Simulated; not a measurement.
# The substitutional impurity Si_Ga in GaN (F-43m) at charge +1

Aim: the structure, spin and electronic states of Si_Ga in GaN (F-43m) with charge +1. The model is a cell of 54 host atoms with 1 Ga taken out and 1 Si put in.

Program: an electronic-structure code. Level of theory: plane-wave PAW DFT, r2SCAN; relaxation of all atoms of a supercell at fixed charge in a uniform background; PAW set soft_1. Results are calculated unless marked as measured.

## Step 1: Set-up

The cell holds 54 atoms: 26 Ga, 27 N and 1 Si. Cell: a = 9.542 Å, b = 9.542 Å, c = 9.542 Å, α = 60.0°, β = 60.0°, γ = 60.0°. It derives from GaN (space group F-43m). Nearest the centre at fractional (0.333, 0.667, 0.667): Si35 at 0.00 Å, N30 at 1.95 Å, N18 at 1.95 Å, N34 at 1.95 Å, N36 at 1.95 Å, Ga33 at 3.18 Å, Ga51 at 3.18 Å, Ga29 at 3.18 Å. The cell carries charge +1.

Structure file:

```xyz
54
Lattice="0.0000 6.7473 6.7473 6.7473 0.0000 6.7473 6.7473 6.7473 0.0000" Properties=species:S:1:pos:R:3 pbc="T T T"
Ga    0.0000    0.0000    0.0000
N     1.1245    1.1245    1.1245
Ga    2.2491    2.2491    0.0000
N     3.3736    3.3736    1.1245
Ga    4.4982    4.4982    0.0000
N     5.6227    5.6227    1.1245
Ga    2.2491    0.0000    2.2491
N     3.3736    1.1245    3.3736
Ga    4.4982    2.2491    2.2491
N     5.6227    3.3736    3.3736
Ga    6.7473    4.4982    2.2491
N     7.8718    5.6227    3.3736
Ga    4.4982    0.0000    4.4982
N     5.6227    1.1245    5.6227
Ga    6.7473    2.2491    4.4982
N     7.8718    3.3736    5.6227
Ga    8.9964    4.4982    4.4982
N    10.1209    5.6227    5.6227
Ga    0.0000    2.2491    2.2491
N     1.1245    3.3736    3.3736
Ga    2.2491    4.4982    2.2491
N     3.3736    5.6227    3.3736
Ga    4.4982    6.7473    2.2491
N     5.6227    7.8718    3.3736
Ga    2.2491    2.2491    4.4982
N     3.3736    3.3736    5.6227
Ga    4.4982    4.4982    4.4982
N     5.6227    5.6227    5.6227
Ga    6.7473    6.7473    4.4982
N     7.8718    7.8718    5.6227
Ga    4.4982    2.2491    6.7473
N     5.6227    3.3736    7.8718
Ga    6.7473    4.4982    6.7473
N     7.8718    5.6227    7.8718
Si    8.9964    6.7473    6.7473
N    10.1209    7.8718    7.8718
Ga    0.0000    4.4982    4.4982
N     1.1245    5.6227    5.6227
Ga    2.2491    6.7473    4.4982
N     3.3736    7.8718    5.6227
Ga    4.4982    8.9964    4.4982
N     5.6227   10.1209    5.6227
Ga    2.2491    4.4982    6.7473
N     3.3736    5.6227    7.8718
Ga    4.4982    6.7473    6.7473
N     5.6227    7.8718    7.8718
Ga    6.7473    8.9964    6.7473
N     7.8718   10.1209    7.8718
Ga    4.4982    4.4982    8.9964
N     5.6227    5.6227   10.1209
Ga    6.7473    6.7473    8.9964
N     7.8718    7.8718   10.1209
Ga    8.9964    8.9964    8.9964
N    10.1209   10.1209   10.1209
```

The host's dielectric constants go in as inputs: 6.00 for the electrons alone, 10.56 with the ions, computed on the host (DFPT, PBEsol, on the r2SCAN cell), and a cell off the functional's own equilibrium shifts the ionic part.

The cell's shortest repeat is 9.5 Å.

## Step 2: Relaxing the atoms, r2SCAN

Each atom starts 0.05 Å or so off its site in a random direction: a symmetric start keeps its symmetry, and would miss off-centre moves and Jahn–Teller distortions. Forces are taken on a 2×2×2 shifted mesh. The cell holds 1 electron fewer than the neutral one, with a uniform background that keeps it neutral on the whole.

qp1.relax/input.yaml

```yaml
crystal:
  lattice:
    - [0.0, 2.24909694, 2.24909694]
    - [2.24909694, 0.0, 2.24909694]
    - [2.24909694, 2.24909694, 0.0]
  atoms:
    - { symbol: Ga, position: [0.0, 0.0, 0.0] }
    - { symbol: "N", position: [0.25, 0.25, 0.25] }
  supercell: [3, 3, 3]
  defects: [{ substitution: { at: 34, symbol: Si } }]
total_charge: 1
basis:
  ecutwfc: 500
  xc_grid: 2
hamiltonian:
  xc: r2scan
  pseudopotentials: { kind: paw, paw: { folder: soft_1 } }
kpoints:
  mp_grid: { grid: [2, 2, 2], shift: [0.5, 0.5, 0.5] }
scf:
  occupations: { method: fixed }
  max_iter: 60
output:
  forces: true
  charged_corrections:
    epsilon: 6.0
    static_epsilon: 10.56
    defect_position: [0.333333, 0.666667, 0.666667]
relax:
  f_tol: 0.02
  max_steps: 60
  random_displacement: { amplitude: 0.05, seed: 5163 }
checkpoint:
  write: "../qp1.relax.run"
  compress: false
  write_wavefunctions: false
  write_every: 100000
```

The run is started by

```console
$ dft run input.yaml --threads 8 --pin off --max-ram 18841MiB --backend cpu --events-out ev --progress --plain --runs-dir out
```

Numbers of over 12 decimals in the logs are rounded to 6 here.

What it wrote:

```text
[... repeated set-up lines and file paths are left out, and long positions are rounded to six places ...]
Engine: dft, aarch64-unknown-linux-gnu
Pseudopotentials: kind: paw
Pseudopotential: Ga, paw, valence charge 13, recommended cutoff 500 eV (meta_gga), soft_1/Ga.paw
Pseudopotential: N, paw, valence charge 5, recommended cutoff 500 eV (meta_gga), soft_1/N.paw
Pseudopotential: Si, paw, valence charge 4, recommended cutoff 500 eV (meta_gga), soft_1/Si.paw
Functional definition: r2SCAN
  parameter k0 = 0.174
  parameter k1 = 0.065
  parameter a1 = 4.9479
  exchange = r2scan_x(k0 = k0, k1 = k1, a1 = a1)
  correlation = r2scan_c
Crystal: 54 atoms, lattice volume = 614.353 Å³
Basis set: ecut = 500 eV, 15593 PW (Γ), exchange–correlation on 144×144×144 points (8 copies of the dense FFT grid, shifted against one another)
Bands: 292, of which v1, the nominal top of the filled ones, is band 238 counted from 1 (237 counted from 0)
Symmetry: 1 space group operations
k-points: 4 of 8 (time reversal used)
Non-local potential: Ga, projectors of the file, l = 0: 2, l = 1: 2, l = 2: 3, l = 3: 1
Non-local potential: N, projectors of the file, l = 0: 2, l = 1: 2, l = 2: 1
Non-local potential: Si, projectors of the file, l = 0: 2, l = 1: 2, l = 2: 1
PAW form: soft (Blöchl's): semilocal exchange-correlation on the pseudo side does not see the compensation charge
PAW frozen core: Ga, regenerated for the run's functional (the file was generated under x = pbe(κ = 0.804, μ = 0.219515), c = pbe(β = 0.066725))
PAW frozen core: N, regenerated for the run's functional (the file was generated under x = pbe(κ = 0.804, μ = 0.219515), c = pbe(β = 0.066725))
PAW frozen core: Si, regenerated for the run's functional (the file was generated under x = pbe(κ = 0.804, μ = 0.219515), c = pbe(β = 0.066725))
PAW one-centre angular grid: Ga, 590 points (default); XC on 160 Gauss nodes
PAW one-centre angular grid: N, 302 points (default); XC on 160 Gauss nodes
PAW one-centre angular grid: Si, 302 points (default); XC on 160 Gauss nodes
Initial density: superposition of atomic densities (chi_scale 0.1, normalization cell, long waves kept (reshape's long-wave potential 0.10 eV rms))
Initial wavefunctions: pseudopotential atomic-orbital guess
Functional: x = r2scan, c = r2scan; τ floored in thin density (d = 2e-4 eV/Å³)
SCF iter   1: F=—  HF=-109637.578176 eV  |F-HF|=—  |Δ(HF+E_count)|=         —  Δρ=1.22e-1  dr2=7.50e1  dr2_τ=7.70e0  ethr=3.10e-3  ⟨swp⟩=4.0  Hψ=3228  notcnv=0  defer=194
preconditioner: auto → Resta (q_TF=auto, 2.615 Å⁻¹)  ε∞=4.3  [insulator: Δε(μ)=3.406 eV  Ē_g=17.960 eV  n_scr=168 (ndim 8)  ℏωp=32.7 eV  f_vac=0.000  ε∞_Penn≈4.3]
SCF iter   2: F=—  HF=-109620.644850 eV  |F-HF|=—  |Δ(HF+E_count)|=    1.69e1  Δρ=5.34e-2  dr2=1.05e1  dr2_τ=1.05e0  ethr=3.10e-3  ⟨swp⟩=3.0  Hψ=2260  notcnv=0  defer=205
SCF iter   3: F=—  HF=-109621.055172 eV  |F-HF|=—  |Δ(HF+E_count)|=   4.10e-1  Δρ=1.84e-2  dr2=1.65e0  dr2_τ=1.10e-1  ethr=2.21e-3  ⟨swp⟩=2.8  Hψ=1312  notcnv=0  defer=203
SCF iter   4: F=—  HF=-109620.935888 eV  |F-HF|=—  |Δ(HF+E_count)|=   1.19e-1  Δρ=4.27e-3  dr2=6.59e-2  dr2_τ=3.19e-3  ethr=3.47e-4  ⟨swp⟩=3.2  Hψ=2160  notcnv=0  defer=208
SCF iter   5: F=—  HF=-109620.979239 eV  |F-HF|=—  |Δ(HF+E_count)|=   4.34e-2  Δρ=1.53e-3  dr2=1.50e-2  dr2_τ=1.92e-3  ethr=1.39e-5  ⟨swp⟩=3.0  Hψ=2014  notcnv=0  defer=208
SCF iter   6: F=—  HF=-109620.974880 eV  |F-HF|=—  |Δ(HF+E_count)|=   4.36e-3  Δρ=3.56e-4  dr2=8.58e-4  dr2_τ=5.12e-5  ethr=3.16e-6  ⟨swp⟩=2.0  Hψ=1935  notcnv=0  defer=208
SCF iter   7: F=—  HF=-109620.975060 eV  |F-HF|=—  |Δ(HF+E_count)|=   1.80e-4  Δρ=1.26e-4  dr2=7.41e-5  dr2_τ=6.50e-6  ethr=1.80e-7  ⟨swp⟩=2.0  Hψ=2071  notcnv=0  defer=208
SCF iter   8: F=—  HF=-109620.975089 eV  |F-HF|=—  |Δ(HF+E_count)|=   2.85e-5  Δρ=5.22e-5  dr2=1.26e-5  dr2_τ=1.15e-6  ethr=2.10e-9  ⟨swp⟩=4.0  Hψ=4040  notcnv=0
SCF iter   9: F=-109620.975091 eV  HF=-109620.975091 eV  |F-HF|=4.68e-7  |Δ(HF+E_count)|=   2.82e-6  Δρ=1.63e-5  dr2=1.70e-6  dr2_τ=1.17e-7  ethr=2.10e-9  ⟨swp⟩=4.0  Hψ=3665  notcnv=0
SCF 1 converged in 9 iterations: F = -109620.975091 eV  dr2 = 1.70e-6
  greatest PAW one-centre occupation: 0.994 electrons in one spin orbital (limit 2), on the Ga atom at site 24 (counted from 0), in its partial waves of l = 2
relax step   1: F+E_penalty+E_count = -109620.97509089 eV  Δ(F+E_penalty+E_count) = +0.000e0 eV  max|allowed force component| = 2.901e0 eV/Å  Δτ_max = 0.0000 Å  (9 SCF iters, dr2 threshold 1.00e-5 eV, accepted)
[... the SCF cycles and remarks between the steps are left out from here to the last step ...]
relax step   2: F+E_penalty+E_count = -109622.61599975 eV  Δ(F+E_penalty+E_count) = -1.641e0 eV  max|allowed force component| = 1.702e0 eV/Å  Δτ_max = 0.0831 Å  (6 SCF iters, dr2 threshold 1.00e-4 eV, accepted)
relax step   3: F+E_penalty+E_count = -109623.23913121 eV  Δ(F+E_penalty+E_count) = -6.231e-1 eV  max|allowed force component| = 1.090e-1 eV/Å  Δτ_max = 0.0753 Å  (6 SCF iters, dr2 threshold 1.00e-4 eV, accepted)
relax step   4: F+E_penalty+E_count = -109623.24446701 eV  Δ(F+E_penalty+E_count) = -5.336e-3 eV  max|allowed force component| = 2.313e-2 eV/Å  Δτ_max = 0.0105 Å  (6 SCF iters, dr2 threshold 7.42e-7 eV, accepted)
SCF iter   1: F=—  HF=-109623.244666 eV  |F-HF|=—  |Δ(HF+E_count)|=         —  Δρ=2.52e-4  dr2=1.79e-4  dr2_τ=3.24e-4  ethr=3.72e-7  ⟨swp⟩=2.0  Hψ=2264  notcnv=0  defer=208
SCF iter   2: F=—  HF=-109623.244763 eV  |F-HF|=—  |Δ(HF+E_count)|=   9.74e-5  Δρ=1.27e-4  dr2=4.28e-5  dr2_τ=5.44e-7  ethr=3.77e-8  ⟨swp⟩=2.0  Hψ=2141  notcnv=0  defer=193
SCF iter   3: F=—  HF=-109623.244712 eV  |F-HF|=—  |Δ(HF+E_count)|=   5.09e-5  Δρ=1.80e-5  dr2=2.80e-6  dr2_τ=1.79e-7  ethr=8.99e-9  ⟨swp⟩=2.0  Hψ=1927  notcnv=0  defer=193
SCF iter   4: F=—  HF=-109623.244712 eV  |F-HF|=—  |Δ(HF+E_count)|=   1.09e-7  Δρ=1.03e-5  dr2=5.87e-7  dr2_τ=7.44e-8  ethr=5.89e-10  ⟨swp⟩=2.0  Hψ=1927  notcnv=0  defer=193
SCF iter   5: F=—  HF=-109623.244712 eV  |F-HF|=—  |Δ(HF+E_count)|=   6.19e-8  Δρ=3.74e-6  dr2=1.03e-7  dr2_τ=2.98e-9  ethr=1.23e-10  ⟨swp⟩=2.0  Hψ=1927  notcnv=0  defer=193
SCF iter   6: F=-109623.244712 eV  HF=-109623.244712 eV  |F-HF|=2.19e-8  |Δ(HF+E_count)|=   6.88e-9  Δρ=1.71e-6  dr2=1.78e-8  dr2_τ=2.69e-9  ethr=2.10e-11  ⟨swp⟩=4.0  Hψ=3108  notcnv=0
SCF 5 converged in 6 iterations: F = -109623.244712 eV  dr2 = 1.78e-8
relax step   5: F+E_penalty+E_count = -109623.24471234 eV  Δ(F+E_penalty+E_count) = -2.453e-4 eV  max|allowed force component| = 2.065e-3 eV/Å  Δτ_max = 0.0021 Å  (6 SCF iters, accepted)
NSCF: frozen V_eff on 4 k-points
the band table was solved once a step of the walk had ended and its energy, with any forces and stress, was formed, with the checks that follow a solve (4562 applications of the Hamiltonian). They found nothing against the state; [...]
iter 1 solved again at ethr=3.74e-12 eV; its pass at ethr=3.10e-3 eV (dr2=1.78e-8 eV) is discarded
SCF iter   1: F=—  HF=-109623.244712 eV  |F-HF|=—  |Δ(HF+E_count)|=         —  Δρ=1.71e-6  dr2=1.78e-8  dr2_τ=2.69e-9  ethr=3.74e-12  ⟨swp⟩=2.0  Hψ=4160  notcnv=0
SCF iter   2: F=-109623.244712 eV  HF=-109623.244712 eV  |F-HF|=4.51e-10  |Δ(HF+E_count)|=   5.94e-9  Δρ=5.25e-7  dr2=2.05e-9  dr2_τ=4.09e-10  ethr=3.74e-12  ⟨swp⟩=3.0  Hψ=3088  notcnv=0
SCF 6 converged in 2 iterations: F = -109623.244712 eV  dr2 = 2.05e-9
NSCF: frozen V_eff on 4 k-points
the band table was solved once a step of the walk had ended and its energy, with any forces and stress, was formed, with the checks that follow a solve (3585 applications of the Hamiltonian). They found nothing against the state; [...]
SCF converged after 2 iterations
Free energy (F): -109623.244712 eV
Harris-Foulkes:  -109623.244712 eV  (|F-HF|=4.51e-10)
Internal energy: -109623.244712 eV  (E = F + TS)
E sigma→0 (E₀):  -109623.244712 eV
Fermi energy:    9.260107 eV
--- Per-component energies (eV) ---
  E_band       = -409.544760
  E_kinetic    = 6407.160799
  E_local      = -37542.204215  (includes V_loc(G=0)·N_el)
  E_nonlocal   = -1326.653605
  E_hartree    = 23692.531949
  E_xc         = -3112.702396
  E_vxc        = -3759.265206  (∫ρ·V_xc dr)
  E_paw        = -56324.532294  (= ΣΔE_a)
  E_vpaw       = -11778.316866  (= ΣTr[D̂ρ^β])
  E_aug_tail   = 0.000497  (compensation charges beyond the density's cutoff)
  E_vtau       = 204.670572  (kinetic-family band-sum trace: ∫τ·v_τ [+ j·A + Jᵃ·Aᵃ] dr)
  E_ewald      = -41398.991066
  E_core_change = -17.854382  (= ΣΔE_core)
  E_smearing   = -0.000000  (= −TS)
  E_closure    = -0.000000  (closes the sum)
  E_deformation_potential = 18.004581  (in the stress; not in F)
  Σ components = -109623.244712   (vs F -109623.244712, Δ=0.00e0)
--- Forces (eV/Å), atoms counted from 1 ---
  atom   1  Ga    -0.00001554    -0.00009426     0.00007418
  atom   2  N      0.00007391    -0.00007106    -0.00004475
  [... 14 atoms left out ...]
  atom  17  Ga    -0.00006193    -0.00020822    -0.00012833
  atom  18  N     -0.00103027    -0.00139198     0.00023195
  [... 6 atoms left out ...]
  atom  25  Ga     0.00007279     0.00014560    -0.00024546
  [... 3 atoms left out ...]
  atom  29  Ga    -0.00019671    -0.00009757    -0.00010267
  atom  30  N     -0.00064833    -0.00058349     0.00044843
  [... 2 atoms left out ...]
  atom  33  Ga    -0.00052498    -0.00048774     0.00007726
  atom  34  N      0.00092730     0.00052554    -0.00200789
  atom  35  Si     0.00056835     0.00067834    -0.00085065
  atom  36  N      0.00048883     0.00116866     0.00156939
  [... 10 atoms left out ...]
  atom  47  Ga    -0.00014139    -0.00012243     0.00016902
  [... 7 atoms left out ...]
  max |Σ_I F_I| component: 2.94e-3 eV/Å
--- Charged-cell corrections in eV (Makov–Payne, q = +1.000 e, ε = 10.560) ---
  F (periodic)     = -109623.244712  (uncorrected; the corrections below are reported, never added to it)
  E_corr1          = +0.231646  (monopole, q²α_M/2εL)
  F Makov-Payne    = -109623.013066  (F + E_corr1; no measured alignment; for a localised charge, not one spread in a band: unchecked)
  no potential alignment in this run, which stands beside a crystal: run the host's input off dft write-host-input, and read the two finished runs by dft place-levels (neither reads a slab, a wire or a sheet, whose cell leaves a vacuum)
--- Band table (eV) ---
  k-point 0: bands = ["-7.5788", "-7.0286", "-6.7451", "-6.6127", [... 284 left out ...] "18.5866", "18.8628", "18.9787", "19.7957"]
  k-point 1: bands = ["-7.5065", "-7.0132", "-6.8540", "-6.7276", [... 284 left out ...] "18.4252", "18.5362", "19.0156", "19.1672"]
  [... further k-points left out ...]
--- Relaxed structure (5 steps of the walk, 5 accepted, 0 SCFs on fresh bases) ---
  F+E_penalty+E_count = -109623.24471234 eV   max|allowed force component| = 2.065e-3 eV/Å
  atoms:
    - { symbol: Ga, position: [-0.000490, 0.000187, 0.000871] }
    - { symbol: N, position: [0.083324, 0.082999, 0.083682] }
    [... 14 atoms left out ...]
    - { symbol: Ga, position: [0.001808, 0.664920, 0.665607] }
    - { symbol: N, position: [0.103460, 0.742952, 0.743644] }
    [... 6 atoms left out ...]
    - { symbol: Ga, position: [0.332001, 0.334739, 0.001338] }
    [... 3 atoms left out ...]
    - { symbol: Ga, position: [0.331999, 0.334729, 0.665604] }
    - { symbol: N, position: [0.410031, 0.436379, 0.743639] }
    [... 2 atoms left out ...]
    - { symbol: Ga, position: [0.331998, 0.664918, 0.335417] }
    - { symbol: N, position: [0.410045, 0.742961, 0.437043] }
    - { symbol: Si, position: [0.333380, 0.666299, 0.666966] }
    - { symbol: N, position: [0.410004, 0.742932, 0.743614] }
    [... 10 atoms left out ...]
    - { symbol: Ga, position: [0.667735, 0.334740, 0.665606] }
    [... 7 atoms left out ...]
```

Run time: 2.1 min. Hardware: 8 threads of Arm Neoverse V2, shared host; peak memory 4.7 GiB.

Relaxation path:

| step | energy less that of the first step (eV) | largest force component (eV/Å) |
| --- | --- | --- |
| 1 | 0.0000 | 2.9012 |
| 2 | -1.6409 | 1.7020 |
| 3 | -2.2640 | 0.1090 |
| 4 | -2.2694 | 0.0231 |
| 5 | -2.2696 | 0.0021 |

The atoms that moved most (Å, from the sites as typed, ahead of the random displacement, the mean shift of all atoms taken out):

| atom | dx | dy | dz | length |
| --- | --- | --- | --- | --- |
| N36 | -0.091 | -0.091 | -0.091 | 0.157 |
| N18 | -0.090 | 0.090 | 0.090 | 0.156 |
| N30 | 0.090 | -0.090 | 0.090 | 0.156 |
| N34 | 0.090 | 0.090 | -0.090 | 0.156 |
| Ga51 | 0.003 | 0.019 | -0.003 | 0.019 |
| Ga21 | 0.019 | 0.003 | -0.003 | 0.019 |
| Ga13 | -0.003 | 0.019 | 0.003 | 0.019 |
| Ga47 | 0.003 | -0.003 | 0.019 | 0.019 |

The largest force component ends at 0.0021 eV/Å, within the tolerance of 0.02 eV/Å. The energy fell by 2.27 eV, counted from the randomly displaced start.

Neighbours of Si35 at the end:

| atom | distance (Å) |
| --- | --- |
| N36 | 1.791 |
| N18 | 1.791 |
| N30 | 1.791 |
| N34 | 1.791 |
| Ga33 | 3.177 |
| Ga17 | 3.177 |
| Ga29 | 3.177 |
| Ga21 | 3.177 |
| Ga51 | 3.177 |
| Ga47 | 3.177 |
| Ga5 | 3.177 |
| Ga13 | 3.177 |
| Ga25 | 3.177 |
| Ga53 | 3.177 |
| Ga23 | 3.177 |
| Ga31 | 3.177 |

## Step 3: Outcome

```yaml
charge: +1
total_moment: none, the run has no spin polarisation
energy_gained_in_the_first_finished_relaxation_of_this_state_as_set_up: 2.27 eV, from the randomly displaced start
largest_displacement_from_the_ideal_sites: 0.16 Å
neighbours_of_si35: N 1.79, N 1.79, N 1.79, N 1.79, Ga 3.18, Ga 3.18, Ga 3.18, Ga 3.18, Ga 3.18, Ga 3.18, Ga 3.18, Ga 3.18, Ga 3.18, Ga 3.18 Å
move_of_si35_off_its_site: 0.00 Å
```

In words: At charge +1 the cell relaxes by 2.27 eV from its start (a figure that depends in part on that start) in its first finished relaxation; after the last one (r2SCAN) atoms stand up to 0.16 Å from the ideal sites. The energy fell by 2.270 eV from the randomly displaced start; against the sites as typed, N36 ends farthest off, by 0.16 Å, once the mean shift is taken out. The character of the states at the filling edge was not obtained, because no run with that analysis finished for this charge. Limits: r2SCAN makes the gap too small and tends to spread out bound carriers.

[Logs are printed without paths, hosts, clocks, repeated set-up lines and the standing remarks that a program may print on its own settings, such as how far it seeks lower states.]

[Hosts, paths, dates, database ids (printed as entryN), source tags and the programs' standing remarks are cut or masked in the printed files.]

[A defect's name tells the site on which it was built; relaxed atoms can leave that site.]

[For some hosts the program warned that the k-mesh of the response run may be too coarse for force constants and the static dielectric constant; such warnings are not shown here.]
